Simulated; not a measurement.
# Simulated STM of V(100)-(3x1) missing row, part 2 of 3

Wanted: filled- and empty-state images of V(100)-(3x1) missing row.

Plane-wave DFT, PBEsol, built-in PAW (the session's first sound run).

So far, work function, upper face (eV): step 2 (relaxation) 3.74.

### Step 3. Band densities for the images

This step: plane-wave DFT, PBEsol, built-in PAW; Tersoff-Hamann images.

In the Tersoff-Hamann model the current follows the density of the states between the Fermi level and the bias, at the tip's place. That density is a faint tail, so the mesh is dense, empty bands are added and converged tightly, and narrow windows give the spectrum.

The input, input.yaml:

```yaml
crystal:
  lattice:
    - [9.06, 0.0, 0.0]
    - [0.0, 3.02, 0.0]
    - [0.0, 0.0, 23.04]
  atoms:
    - { symbol: V, position: [1.7e-09, 0.0, 0.3689236111] }
    - { symbol: V, position: [0.3333333317, 0.0, 0.3689236111] }
    - { symbol: V, position: [0.6666666667, 0.0, 0.3689236111] }
    - { symbol: V, position: [0.1666666667, 0.5, 0.4344618056] }
    - { symbol: V, position: [0.5000000017, 0.5, 0.4344618056] }
    - { symbol: V, position: [0.8333333317, 0.5, 0.4344618056] }
    - { symbol: V, position: [-0.0004298374, 0.0, 0.4940289761] }
    - { symbol: V, position: [0.3337631708, 0.0, 0.4940289761] }
    - { symbol: V, position: [0.6666666667, 0.0, 0.4979976471] }
    - { symbol: V, position: [0.1666666667, 0.5, 0.5574272955] }
    - { symbol: V, position: [0.495511854, 0.5, 0.5607783923] }
    - { symbol: V, position: [0.8378214793, 0.5, 0.5607783923] }
    - { symbol: V, position: [0.0039858994, 0.0, 0.6118147526] }
    - { symbol: V, position: [0.3293474339, 0.0, 0.6118147526] }
kpoints:
  mp_grid: { grid: [8, 20, 1] }
hamiltonian:
  xc: pbesol
scf:
  occupations: { method: fermi_dirac, width: 0.05 }
  convergence: { dr2_threshold: 1.0e-09 }
  n_extra_bands: 28
efield:
  axis: 3
  dipole_correction: true
  ramp_position: 0.97
  ramp_width: 0.06
output:
  band_densities:
    - { e_range: [-0.2, 0] }
    - { e_range: [-0.7, 0] }
    - { e_range: [-1.5, 0] }
    - { e_range: [0, 0.2] }
    - { e_range: [0, 0.7] }
    - { e_range: [0, 1.5] }
    - { e_range: [-2.0, -1.8] }
    - { e_range: [-1.8, -1.6] }
    - { e_range: [-1.6, -1.4] }
    - { e_range: [-1.4, -1.2] }
    - { e_range: [-1.2, -1.0] }
    - { e_range: [-1.0, -0.8] }
    - { e_range: [-0.8, -0.6] }
    - { e_range: [-0.6, -0.4] }
    - { e_range: [-0.4, -0.2] }
    - { e_range: [0.2, 0.4] }
    - { e_range: [0.4, 0.6] }
    - { e_range: [0.6, 0.8] }
    - { e_range: [0.8, 1.0] }
    - { e_range: [1.0, 1.2] }
    - { e_range: [1.2, 1.4] }
    - { e_range: [1.4, 1.6] }
    - { e_range: [1.6, 1.8] }
    - { e_range: [1.8, 2.0] }
  band_residual_tolerance: 0.0001
  dos: { projected: true, e_range: [-5, 4] }
  write_potential: true
  write_density: true
  volumetric_format: npy
```

The run is started by

```
$ dft run input.yaml --threads 4 --pin off --max-ram 6144MiB --backend cpu --events-out ev --progress --plain --runs-dir out
```

Numbers of over 12 decimals in the logs are rounded to 6 here.

The log of the run:

```text
[...]
Crystal: 14 atoms, lattice volume = 630.402 Å³
Basis set: ecut = 420 eV, 12213 PW (Γ)
Bands: 119, of which v1, the nominal top of the filled ones, is band 91 counted from 1 (90 counted from 0)
Symmetry: 4 space group operations
[...]
k-points: 55 of 160
[...]
SCF iter   1: F=—  HF=-40383.874244 eV  |F-HF|=—  |Δ(HF+E_count)|=         —  Δρ=2.05e-2  dr2=1.75e1  ethr=1.77e-3  p=0.042 e·Å  D=1.19e-2 V/Å  ΔV_dip=-0.27 eV  dr2_dipole=5.32e0  V_vac-E_F(+/−)=3.63/3.90 eV  ⟨swp⟩=9.7  Hψ=29973  notcnv=0  defer=40
[...]
SCF iter  13: F=-40383.554121 eV  HF=-40383.554121 eV  |F-HF|=7.13e-10  |Δ(HF+E_count)|=   5.06e-9  Δρ=1.97e-7  dr2=4.37e-10  ethr=1.00e-12  p=0.031 e·Å  D=8.79e-3 V/Å  ΔV_dip=-0.20 eV  dr2_dipole=5.79e-12  V_vac-E_F(+/−)=3.73/3.93 eV  ⟨swp⟩=17.4  Hψ=26940  notcnv=0
SCF 1 converged in 13 iterations: F = -40383.554121 eV  dr2 = 4.37e-10
[...]
NSCF: frozen V_eff on 55 k-points
efield: sawtooth ramp at fractional position 0.9700 (kept from the solve that this one continues, or follows in the run), width 0.0600; the density the first Hamiltonian is built on has a dipole p = 0.031 e·Å; the dipole correction subtracts the counter field D = 8.79e-3 V/Å, which shifts the + side's vacuum level by -0.20 eV against the − side's; the planar-averaged density in the ramp window peaks in size at 3.7e-6 e/Å³
[...]
SCF converged after 13 iterations
Free energy (F): -40383.554121 eV
[...]
Internal energy: -40383.394141 eV  (E = F + TS)
E sigma→0 (E₀):  -40383.474131 eV
Entropy (-TS):   -0.159980 eV (-11.427 meV/atom)
Fermi energy:    2.413004 eV
Dipole field:    D = 0.008794 V/Å  (p = 0.030637 e·Å, saw-weighted, corrected)
Work function:   Φ+ = 3.7273 eV   Φ− = 3.9299 eV
[...]
--- Band table (eV; the first three rows and the last of 55) ---
  k-point 0: bands = [... 87 lower, 2.3739, 2.4279, 2.4740, 2.5351, 2.6321, 2.6758, 2.7409, 2.7842, ... 24 higher]
  k-point 1: bands = [... 87 lower, 2.3799, 2.4044, 2.4547, 2.5445, 2.5975, 2.6301, 2.6870, 2.7544, ... 24 higher]
  k-point 2: bands = [... 87 lower, 2.3423, 2.3588, 2.4078, 2.4663, 2.5655, 2.5690, 2.6422, 2.7254, ... 24 higher]
  k-point 54: bands = [... 87 lower, 2.2806, 2.2816, 2.3229, 2.4694, 2.4727, 2.6483, 2.6999, 2.8206, ... 24 higher]
--- Band densities, each state counted as filled ---
  window                                       electrons  max residual (eV)  cut levels
  e_range: [-0.2, 0]                            4.300000             3.2e-6           0
  e_range: [-0.7, 0]                           15.937500             3.2e-6           0
  e_range: [-1.5, 0]                           37.025000             3.2e-6           0
  e_range: [0, 0.2]                             3.962500             1.2e-5           0
  e_range: [0, 0.7]                            16.437500             5.0e-5           0
  e_range: [0, 1.5]                            31.337500             5.0e-5           0
  e_range: [-2, -1.8]                           3.250000             2.3e-6           0
  e_range: [-1.8, -1.6]                         3.225000             2.4e-6           0
  e_range: [-1.6, -1.4]                         3.837500             2.0e-6           0
  e_range: [-1.4, -1.2]                         5.075000             2.3e-6           0
  e_range: [-1.2, -1]                           6.050000             2.2e-6           0
  e_range: [-1, -0.8]                           4.825000             2.2e-6           0
  e_range: [-0.8, -0.6]                         5.200000             2.5e-6           0
  e_range: [-0.6, -0.4]                         4.450000             2.7e-6           0
  e_range: [-0.4, -0.2]                         4.925000             2.6e-6           0
  e_range: [0.2, 0.4]                           5.612500             1.4e-5           0
  e_range: [0.4, 0.6]                           4.937500             5.0e-5           0
  e_range: [0.6, 0.8]                           3.487500             4.6e-5           0
  e_range: [0.8, 1]                             2.650000             4.4e-5           0
  e_range: [1, 1.2]                             4.225000             4.8e-5           0
  e_range: [1.2, 1.4]                           4.075000             4.9e-5           0
  e_range: [1.4, 1.6]                           5.375000             3.2e-5           0
  e_range: [1.6, 1.8]                           4.862500             2.8e-5           0
  e_range: [1.8, 2]                             5.350000             3.8e-6           0
```

Run time: 3.8 min. Hardware: 4 threads of Intel Xeon Platinum 8488C (Sapphire Rapids), shared host; peak memory 4.9 GiB.

The column dr2 measures how far the density is from self-consistency, as an energy; F and HF (Harris–Foulkes) agree once it is small.

Numbers from this step:

| Quantity | Value |
| --- | --- |
| energy at zero smearing | -40383.4741 eV |
| work function, upper face | 3.727 eV |
| work function, lower face | 3.930 eV |
| dipole along the normal | 0.03064 e·Å |
| decay constant at -0.2 V | 1.024 Å⁻¹ |
| decay constant at -0.7 V | 1.049 Å⁻¹ |
| decay constant at -1.5 V | 1.079 Å⁻¹ |
| decay constant at +0.2 V | 0.9637 Å⁻¹ |
| decay constant at +0.7 V | 0.9276 Å⁻¹ |
| decay constant at +1.5 V | 0.9021 Å⁻¹ |
| step between the vacuum levels | -0.2026 eV |

Tip height over the top atom over a1 and a2. Constant current at the density 1.840e-04 e/Å^3, sample bias +0.7 V.

Ten even steps from '_' (2.94 Å) to '@' (4.31 Å):
```
@@@@@@@@@@@@@@@@%%##**==--..____::==++##%%%%
@@@@@@@@@@@@@@@@%%##**==--..____::==++##%%%%
@@@@@@@@@@@@@@@@%%##**==--..____::==++##%%%%
@@@@@@@@@@@@@@@@%%##**==--..____::==++##%%%%
@@@@@@@@@@@@@@@@%%##**==--..____::==++##%%%%
@@@@@@@@@@@@@@@@%%##**==--..____::==++##%%%%
@@@@@@@@@@@@@@@@%%##**==--..____::==++##%%%%
@@@@@@@@@@@@@@@@%%##**==--..____::==++##%%%%
@@@@@@@@@@@@@@@@%%##**++--..____::==++##%%%%
@@@@@@@@@@@@@@@@%%##**++--..____::==++##%%%%
@@@@@@@@@@@@@@@@%%##**++--..____::==++##%%%%
@@@@@@@@@@@@@@@@%%##**++--..____::==++##%%%%
@@@@@@@@@@@@@@@@%%##**++--..____::==++##%%%%
@@@@@@@@@@@@@@@@%%##**++--..____::==++##%%%%
@@@@@@@@@@@@@@@@%%##**++--..____::==++##%%%%
@@@@@@@@@@@@@@@@%%##**==--..____::==++##%%%%
@@@@@@@@@@@@@@@@%%##**==--..____::==++##%%%%
@@@@@@@@@@@@@@@@%%##**==--..____::==++##%%%%
@@@@@@@@@@@@@@@@%%##**==--..____::==++##%%%%
@@@@@@@@@@@@@@@@%%##**==--..____::==++##%%%%
@@@@@@@@@@@@@@@@%%##**==--..____::==++##%%%%
@@@@@@@@@@@@@@@@%%##**==--..____::==++##%%%%
@@@@@@@@@@@@@@@@%%##**==--..____::==++##%%%%
@@@@@@@@@@@@@@@@%%##**==--..____::==++##%%%%
```
Columns: a1 from 0 to 0.984; rows upwards: a2 from 0 to 0.958.

Tip height over the top atom over a1 and a2. Constant current at the density 3.659e-04 e/Å^3, sample bias +1.5 V.

Ten even steps from '_' (3.12 Å) to '@' (4.25 Å):
```
@@@@@@@@@@@@@@@@%%%%**++--..____::==**##%%@@
@@@@@@@@@@@@@@@@%%%%**++--..____::==**##%%@@
@@@@@@@@@@@@@@@@%%%%**++--..____::==**##%%@@
@@@@@@@@@@@@@@@@%%%%**++--..____::==**##%%@@
@@@@@@@@@@@@@@@@%%%%**++--..____::==**##%%@@
@@@@@@@@@@@@@@@@%%%%**++--..____::==**##%%@@
@@@@@@@@@@@@@@@@%%%%**++--..____::==**##%%@@
@@@@@@@@@@@@@@@@%%%%**++--..____::==**##%%@@
@@@@@@@@@@@@@@@@%%%%**++--..____::==**##%%@@
@@@@@@@@@@@@@@@@%%%%**++--..____::==**##%%@@
@@@@@@@@@@@@@@@@%%##**++--..____::==**##%%@@
@@@@@@@@@@@@@@@@%%##**++--..____::==**##%%@@
@@@@@@@@@@@@@@@@%%##**++--..____::==**##%%@@
@@@@@@@@@@@@@@@@%%%%**++--..____::==**##%%@@
@@@@@@@@@@@@@@@@%%%%**++--..____::==**##%%@@
@@@@@@@@@@@@@@@@%%%%**++--..____::==**##%%@@
@@@@@@@@@@@@@@@@%%%%**++--..____::==**##%%@@
@@@@@@@@@@@@@@@@%%%%**++--..____::==**##%%@@
@@@@@@@@@@@@@@@@%%%%**++--..____::==**##%%@@
@@@@@@@@@@@@@@@@%%%%**++--..____::==**##%%@@
@@@@@@@@@@@@@@@@%%%%**++--..____::==**##%%@@
@@@@@@@@@@@@@@@@%%%%**++--..____::==**##%%@@
@@@@@@@@@@@@@@@@%%%%**++--..____::==**##%%@@
@@@@@@@@@@@@@@@@%%%%**++--..____::==**##%%@@
```
Columns: a1 from 0 to 0.984; rows upwards: a2 from 0 to 0.958.

Tip height over the top atom over a1 and a2. Constant current at the density 2.329e-05 e/Å^3, sample bias -0.2 V.

Values in Å, 12 rows by 16 columns, each cell a mean:
```
4.14 4.15 4.15 4.15 4.15 4.13 4.07 3.96 3.76 3.55 3.41 3.48 3.67 3.89 4.03 4.11
4.14 4.16 4.15 4.15 4.16 4.14 4.08 3.97 3.76 3.56 3.41 3.48 3.68 3.89 4.04 4.12
4.15 4.16 4.16 4.16 4.16 4.14 4.08 3.98 3.77 3.57 3.42 3.49 3.69 3.90 4.04 4.12
4.16 4.17 4.17 4.17 4.17 4.15 4.09 3.98 3.78 3.57 3.43 3.50 3.69 3.91 4.05 4.13
4.17 4.18 4.18 4.18 4.18 4.16 4.10 3.99 3.79 3.58 3.43 3.50 3.70 3.92 4.06 4.14
4.17 4.18 4.18 4.18 4.18 4.16 4.10 3.99 3.79 3.58 3.43 3.50 3.70 3.92 4.06 4.14
4.17 4.18 4.18 4.18 4.18 4.16 4.10 3.99 3.79 3.58 3.43 3.50 3.70 3.92 4.06 4.14
4.16 4.18 4.18 4.18 4.18 4.16 4.09 3.99 3.78 3.58 3.43 3.50 3.70 3.91 4.06 4.13
4.16 4.17 4.17 4.17 4.17 4.15 4.09 3.98 3.78 3.57 3.42 3.49 3.69 3.90 4.05 4.13
4.15 4.16 4.16 4.16 4.16 4.14 4.08 3.97 3.77 3.56 3.42 3.49 3.68 3.90 4.04 4.12
4.14 4.15 4.15 4.15 4.15 4.13 4.07 3.96 3.76 3.56 3.41 3.48 3.68 3.89 4.03 4.11
4.14 4.15 4.15 4.15 4.15 4.13 4.07 3.96 3.76 3.55 3.41 3.48 3.67 3.89 4.03 4.11
```
Columns: a1 from 0 to 0.984; rows upwards: a2 from 0 to 0.958.

Tip height over the top atom over a1 and a2. Constant current at the density 1.016e-03 e/Å^3, sample bias -0.7 V.

Values in Å, 12 rows by 16 columns, each cell a mean:
```
2.65 2.63 2.60 2.60 2.63 2.65 2.60 2.47 2.18 1.90 1.72 1.80 2.06 2.36 2.56 2.64
2.66 2.64 2.61 2.61 2.64 2.66 2.62 2.48 2.20 1.92 1.73 1.82 2.08 2.38 2.57 2.65
2.68 2.65 2.63 2.63 2.66 2.68 2.63 2.50 2.22 1.94 1.74 1.83 2.10 2.40 2.59 2.67
2.70 2.67 2.64 2.64 2.67 2.70 2.65 2.52 2.25 1.96 1.75 1.85 2.13 2.43 2.61 2.69
2.71 2.69 2.66 2.66 2.69 2.71 2.66 2.54 2.27 1.97 1.76 1.86 2.15 2.44 2.62 2.70
2.71 2.69 2.66 2.66 2.69 2.71 2.67 2.55 2.27 1.98 1.77 1.87 2.15 2.45 2.63 2.70
2.71 2.69 2.66 2.66 2.69 2.71 2.67 2.54 2.27 1.98 1.77 1.87 2.15 2.45 2.63 2.70
2.70 2.68 2.65 2.65 2.68 2.70 2.66 2.53 2.26 1.97 1.76 1.86 2.14 2.43 2.62 2.69
2.69 2.66 2.63 2.64 2.67 2.69 2.64 2.51 2.24 1.95 1.75 1.84 2.12 2.41 2.60 2.68
2.67 2.65 2.62 2.62 2.65 2.67 2.62 2.49 2.21 1.93 1.73 1.83 2.09 2.39 2.58 2.66
2.66 2.63 2.60 2.60 2.63 2.66 2.61 2.47 2.19 1.91 1.72 1.81 2.07 2.37 2.56 2.65
2.65 2.62 2.59 2.59 2.62 2.65 2.60 2.46 2.18 1.90 1.72 1.80 2.06 2.36 2.55 2.64
```
Columns: a1 from 0 to 0.984; rows upwards: a2 from 0 to 0.958.

Density over a1 and a2. Constant height 4 Å over the top atom, sample bias -0.7 V.

Values in units of 1e-5 e/Å³, 12 rows by 16 columns, each cell a mean:
```
6.0 6.3 6.4 6.4 6.3 5.9 5.2 4.2 3.0 2.2 1.9 2.0 2.6 3.7 4.8 5.6
6.1 6.4 6.5 6.5 6.4 6.0 5.2 4.2 3.0 2.2 1.9 2.0 2.6 3.7 4.8 5.7
6.2 6.5 6.6 6.6 6.5 6.1 5.3 4.3 3.0 2.3 1.9 2.0 2.7 3.8 4.9 5.8
6.3 6.6 6.7 6.7 6.6 6.2 5.4 4.4 3.1 2.3 1.9 2.1 2.7 3.8 5.0 5.9
6.4 6.7 6.8 6.8 6.7 6.3 5.5 4.5 3.1 2.3 1.9 2.1 2.7 3.9 5.1 6.0
6.5 6.8 6.9 6.9 6.8 6.4 5.6 4.5 3.1 2.3 1.9 2.1 2.7 3.9 5.1 6.1
6.4 6.7 6.8 6.8 6.7 6.3 5.5 4.5 3.1 2.3 1.9 2.1 2.7 3.9 5.1 6.0
6.4 6.7 6.8 6.8 6.7 6.3 5.5 4.4 3.1 2.3 1.9 2.1 2.7 3.9 5.1 6.0
6.3 6.6 6.7 6.6 6.5 6.2 5.4 4.4 3.1 2.3 1.9 2.1 2.7 3.8 5.0 5.9
6.1 6.4 6.5 6.5 6.4 6.0 5.3 4.3 3.0 2.2 1.9 2.0 2.6 3.7 4.9 5.8
6.0 6.3 6.4 6.4 6.3 5.9 5.2 4.2 3.0 2.2 1.9 2.0 2.6 3.7 4.8 5.7
6.0 6.3 6.4 6.4 6.3 5.9 5.2 4.2 3.0 2.2 1.9 2.0 2.6 3.7 4.8 5.6
```
Columns: a1 from 0 to 0.984; rows upwards: a2 from 0 to 0.958.

Table of local density of states 4 A over the top atom by energy, zero at the Fermi level; values in e/(Å³ eV):

| energy (eV) | mean over the cell | over V (atom 13) |
| --- | --- | --- |
| -1.90 | 1.2e-5 | 1.6e-5 |
| -1.70 | 5.9e-6 | 8.8e-6 |
| -1.50 | 5.0e-6 | 5.5e-6 |
| -1.30 | 5.8e-6 | 4.3e-6 |
| -1.10 | 1.4e-5 | 7.7e-6 |
| -0.90 | 1.9e-5 | 1.7e-5 |
| -0.70 | 2.4e-5 | 2.6e-5 |
| -0.50 | 3.0e-5 | 3.8e-5 |
| -0.30 | 7.3e-5 | 9.2e-5 |
| -0.10 | 1.2e-4 | 1.5e-4 |
| 0.10 | 1.8e-4 | 2.4e-4 |
| 0.30 | 1.9e-4 | 2.7e-4 |
| 0.50 | 3.8e-4 | 5.4e-4 |
| 0.70 | 2.5e-4 | 3.4e-4 |
| 0.90 | 1.5e-4 | 2.0e-4 |
| 1.10 | 2.7e-4 | 3.9e-4 |
| 1.30 | 2.3e-4 | 3.5e-4 |
| 1.50 | 4.1e-4 | 6.4e-4 |
| 1.70 | 3.2e-4 | 5.2e-4 |

States from -0.2 to 0 eV. The planar mean of the window's density by height over the top atom:

| height over the top atom (Å) | planar mean of the window's density (e/Å³) |
| --- | --- |
| 1.50 | 0.00281 |
| 1.75 | 0.00186 |
| 2.00 | 0.00119 |
| 2.25 | 7.5e-4 |
| 2.50 | 4.7e-4 |
| 2.75 | 2.9e-4 |
| 3.00 | 1.8e-4 |
| 3.25 | 1.1e-4 |
| 3.50 | 6.4e-5 |
| 3.75 | 3.9e-5 |
| 4.00 | 2.3e-5 |
| 4.25 | 1.4e-5 |
| 4.50 | 8.3e-6 |
| 4.75 | 4.9e-6 |
| 5.00 | 2.9e-6 |
| 5.25 | 1.7e-6 |
| 5.50 | 1.0e-6 |
| 5.75 | 6.0e-7 |
| 6.00 | 3.5e-7 |
| 6.25 | 2.1e-7 |
| 6.50 | 1.2e-7 |
| 6.75 | 7.1e-8 |
| 7.00 | 4.2e-8 |

Projected DOS per atom over height of the atomic layer and energy from the Fermi level. Layers: V3 V3 V3 V3 V2 from below.

Values in states/eV, 22 rows by 5 columns, each cell a mean:
```
2.33 1.64 1.28 1.59 2.16
2.39 1.10 0.99 1.00 2.02
1.90 0.70 0.86 0.76 1.92
1.99 0.71 0.69 0.91 1.48
3.71 1.04 1.12 1.38 1.79
2.55 0.98 0.81 1.23 1.83
2.03 1.16 1.26 1.61 2.53
1.97 1.31 1.35 1.43 1.85
2.12 1.56 1.61 1.73 1.78
1.81 2.06 2.22 2.30 2.05
1.63 1.45 1.06 1.34 1.12
0.99 1.33 0.98 1.22 1.18
1.03 1.27 1.17 1.17 1.40
1.37 1.47 1.37 1.21 1.11
0.76 1.28 1.53 1.16 0.78
0.48 0.79 0.99 0.76 0.64
0.28 0.53 0.61 0.46 0.26
0.22 0.30 0.28 0.28 0.16
0.18 0.24 0.22 0.22 0.14
0.17 0.22 0.18 0.20 0.16
0.11 0.17 0.15 0.14 0.10
0.05 0.12 0.13 0.08 0.04
```
Columns: height of the atomic layer (Å) from 8.5 to 14.1 (not evenly spaced); rows upwards: energy from the Fermi level (eV) from -4.97 to 1.75.

Band density in the ca plane at fractional y = 0.000, with atoms of V within 0.2 Å of it.

Ten steps, logarithmic in the rise over the least value, from '0' (0.00 Å⁻³) to '9' (0.38 Å⁻³), each cell a mean:
```
00000000011236787422246753223688632100000000
00000000001234454321234332113554321100000000
00000000001122222211222122123332211000000000
00000000001111111111222112222322110000000000
00000000001111122111221122222221100000000000
00000000011222333222222233332211000000000000
00000000011235676432235653332110000000000000
00000000012347898642137863332110000000000000
00000000012346887532236763332110000000000000
00000000011233454322224443332111000000000000
00000000011122222211222123322211100000000000
00000000001111111111221112222221110000000000
00000000001111122111222112123332111000000000
00000000001223333211233222123442221100000000
00000000011235676422245553123576532100000000
00000000011246898532147862224799632100000000
00000000001235787532246762235798421100000000
00000000001123554321234442223466311000000000
00000000001112232211221121112233211000000000
00000000001111222111111111011222210000000000
00000000001112222211121111111222211000000000
00000000001122333221222222123344311000000000
00000000001234676422245652234687321100000000
00000000011246898532247862235899532100000000
```
Columns run along c (16.0 Å, from fractional 0.13 to 0.83 of the cell), rows up along a (9.1 Å). Atoms in or near the plane, at fractional coordinates: V at (0.37, 0.00), V at (0.37, 0.33), V at (0.37, 0.67), V at (0.49, 0.00), V at (0.49, 0.33), V at (0.50, 0.67), V at (0.61, 0.00), V at (0.61, 0.33).

[end of part 2 of 3]

[Logs are printed without paths, hosts, clocks, repeated set-up lines and the standing remarks that a program may print on its own settings, such as how far it seeks lower states.]

[Hosts, paths, dates, database ids (printed as entryN), source tags and the programs' standing remarks are cut or masked in the printed files.]
